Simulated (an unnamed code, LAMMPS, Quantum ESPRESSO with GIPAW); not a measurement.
# What 23Na, 31P and 11B NMR sees in a model borophosphate glass

The model is a borophosphate glass of 47 atoms, P8B4Na6O29, relaxed by DFT.

```
P B Na O
1.0
     8.40608   -0.03449    0.11191
    -0.03449    8.33688   -0.17139
     0.11191   -0.17139    8.69657
P B Na O
8 4 6 29
Direct
  0.30234 0.62872 0.57171
  0.46332 0.39384 0.76359
  0.96510 0.67898 0.96071
  0.57656 0.11938 0.21174
  0.08649 0.06923 0.27280
  0.33529 0.92320 0.05402
  0.92794 0.63313 0.51912
  0.89807 0.17815 0.79684
  0.85300 0.99417 0.06287
  0.97470 0.95748 0.57493
  0.18060 0.85699 0.76921
  0.77409 0.48409 0.76739
  0.59131 0.99013 0.59467
  0.18055 0.31981 0.03004
  0.60097 0.55252 0.08628
  0.21911 0.64632 0.23791
  0.22968 0.19967 0.58038
  0.63642 0.41946 0.43148
  0.86804 0.09297 0.63106
  0.80511 0.60341 0.89399
  0.43567 0.08279 0.07797
  0.97223 0.10257 0.14025
  0.31029 0.46983 0.66436
  0.90954 0.82624 0.06212
  0.60792 0.50844 0.71219
  0.47568 0.22917 0.68751
  0.06472 0.23790 0.81319
  0.86136 0.58700 0.36717
  0.32446 0.77222 0.68781
  0.00272 0.97822 0.40300
  0.88834 0.50365 0.63888
  0.51178 0.07061 0.36556
  0.24732 0.95338 0.90302
  0.20546 0.93001 0.19735
  0.06825 0.73375 0.81975
  0.05313 0.56325 0.05377
  0.77627 0.31896 0.81840
  0.41927 0.41814 0.93017
  0.62007 0.29372 0.19547
  0.83341 0.04699 0.90619
  0.17431 0.21986 0.31745
  0.12417 0.62777 0.50240
  0.41322 0.62395 0.43434
  0.70574 0.99537 0.15242
  0.87966 0.80432 0.58334
  0.11894 0.95564 0.65517
  0.41677 0.76717 0.06763
```

Atoms are numbered through the whole cell, in this order.

| atom | surroundings | further | mean bond (Å) | bridge angle (°) |
| --- | --- | --- | --- | --- |
| P1 | Q3 | next 1 B, 2 P | 1.563 | 135 |
| P2 | Q2 | next 1 B, 1 P | 1.577 | 126 |
| P3 | Q3 | next 3 B | 1.551 | 140 |
| P4 | Q2 | next 1 B, 1 P | 1.569 | 133 |
| P5 | Q3 | next 2 B, 1 P | 1.558 | 138 |
| P6 | Q3 | next 1 B, 2 P | 1.564 | 133 |
| P7 | Q3 | next 2 B, 1 P | 1.565 | 139 |
| P8 | Q3 | next 3 B | 1.557 | 131 |
| B9 | B[4] | next 4 P | 1.472 | 138 |
| B10 | B[4] | next 1 B, 3 P | 1.488 | 132 |
| B11 | B[4] | next 1 B, 3 P | 1.485 | 134 |
| B12 | B[4] | next 4 P | 1.480 | 131 |
| Na13 | Na[5] | - | 2.590 | - |
| Na14 | Na[6] | - | 2.532 | - |
| Na15 | Na[4] | - | 2.381 | - |
| Na16 | Na[5] | - | 2.383 | - |
| Na17 | Na[5] | - | 2.374 | - |
| Na18 | Na[5] | - | 2.528 | - |

Estimate the calculated NMR parameters of the sites listed (PBE; shieldings by GIPAW, field gradients by a separate PAW run).

Reference lines, from the same functional and files: 23Na: δ = (558.5 − σ) / 1.367, zero at aqueous Na+, fitted to 5 measured sites in Na2S, Na2Si2O5, NaCl, NaF and NaOH, with a scatter of 2.9 ppm (standard error over the points kept); 31P: δ = (280.8 − σ) / 1.327, zero at 85 % H3PO4, fitted to 6 measured sites in AlPO4, BPO4, CaHPO4·2H2O, GaPO4, Li3PO4 and NH4H2PO4, with a scatter of 0.93 ppm (standard error over the points kept); 11B: δ = (94.1 − σ) / 0.982, zero at BF3·OEt2, fitted to 4 measured sites in BN, Ca(BH4)2, CaB2Si2O8 and Na2Al2B2O7, with a scatter of 0.19 ppm (standard error over the points kept). Those crystals were relaxed in atoms and cell by the unnamed code on the PAW set used for this model (soft_1). The σ that goes into the lines is σ_iso plus the shape term of a spherical sample, 7.3 ppm here. NaBH4 (an ordered model of a disordered phase, 8 ppm off the line) was left out of the boron fit. Of the shifts, all of 23Na (fitted from 7.17 to 49.8 ppm) lie beyond the fitted range, where the error can exceed the scatter.

σ_iso holds no macroscopic shape term. C_Q is for 23Na and 11B.

| atom | σ_iso (ppm) | span (ppm) | δ_iso (ppm) | C_Q (MHz) | η_Q |
| --- | --- | --- | --- | --- | --- |
| P1 | 301.0 | 234.1 | -20.7 | - | - |
| P2 | 286.4 | 301.6 | -9.8 | - | - |
| P3 | 312.9 | 171.0 | -29.7 | - | - |
| P4 | 295.2 | 251.0 | -16.4 | - | - |
| P5 | 309.3 | 214.7 | -27.0 | - | - |
| P6 | 308.4 | 213.8 | -26.4 | - | - |
| P7 | 305.8 | 253.1 | -24.4 | - | - |
| P8 | 298.4 | 163.6 | -18.8 | - | - |
| B9 | 92.3 | 11.1 | -5.6 | -0.41 | 0.41 |
| B10 | 88.2 | 12.5 | -1.4 | -0.73 | 0.87 |
| B11 | 90.2 | 18.7 | -3.5 | -0.87 | 0.33 |
| B12 | 89.8 | 5.9 | -3.1 | 0.27 | 0.96 |
| Na13 | 566.8 | 16.7 | -11.4 | 1.81 | 0.92 |
| Na14 | 549.2 | 4.9 | 1.5 | -0.99 | 0.96 |
| Na15 | 562.1 | 9.8 | -8.0 | 2.25 | 0.78 |
| Na16 | 549.0 | 42.7 | 1.5 | -4.17 | 0.92 |
| Na17 | 544.3 | 29.0 | 5.0 | 2.33 | 0.51 |
| Na18 | 555.7 | 31.0 | -3.3 | -3.32 | 0.79 |

The 23Na classes overlap, and bond length explains only part of their spread (correlation with the shift -0.48 over 6 atoms). The mean 31P shift falls with the number of bridging anions, by 11 ppm per bridge from Q2 to Q3, the order on which Qn assignments rest, though the sites also differ in their next neighbours, which move the shift too. The shares of structural units belong to this one small cell, cooled at 10 K/ps, and are not those of a real glass; strain and the lack of motion tend to raise C_Q of tetrahedral and modifier sites. The response used a single k-point, (¼, ¼, ¼). In tests on three oxide cells of about 25 atoms that left errors of 1 to 3.5 ppm on Si and Al, under 1 ppm on B, Li and H and 5 to 12 ppm on O (r.m.s., against a shifted 2×2×2 mesh); other nuclei were not tested. Spans missed by up to 10 ppm on Si and Al and by tens of ppm on O, so none are given for anions.

Measured cost of this study's runs, whether or not they are used above (PBE, Na6B4P8O29, 47 atoms), on shared hosts:

| program | run | k-mesh | cutoff | hardware | wall time |
| --- | --- | --- | --- | --- | --- |
| unnamed code | SCF and fields at the nuclei | 2×2×2 | 420 eV | 4 threads of Arm Neoverse V1 | 37 s |

Each time is that of one step. Some steps read the files of earlier runs, which need not all be listed here.

[Logs are printed without paths, hosts, clocks, repeated set-up lines and the standing remarks that a program may print on its own settings, such as how far it seeks lower states.]

[Hosts, paths, dates, database ids (printed as entryN), source tags and the programs' standing remarks are cut or masked in the printed files.]

[Where a shifted k mesh is named, it is that of the shielding runs; field gradients and relaxations by the unnamed code can have run on the unshifted mesh.]

[This study's Quantum ESPRESSO runs used a patched development version (8.0dev).]
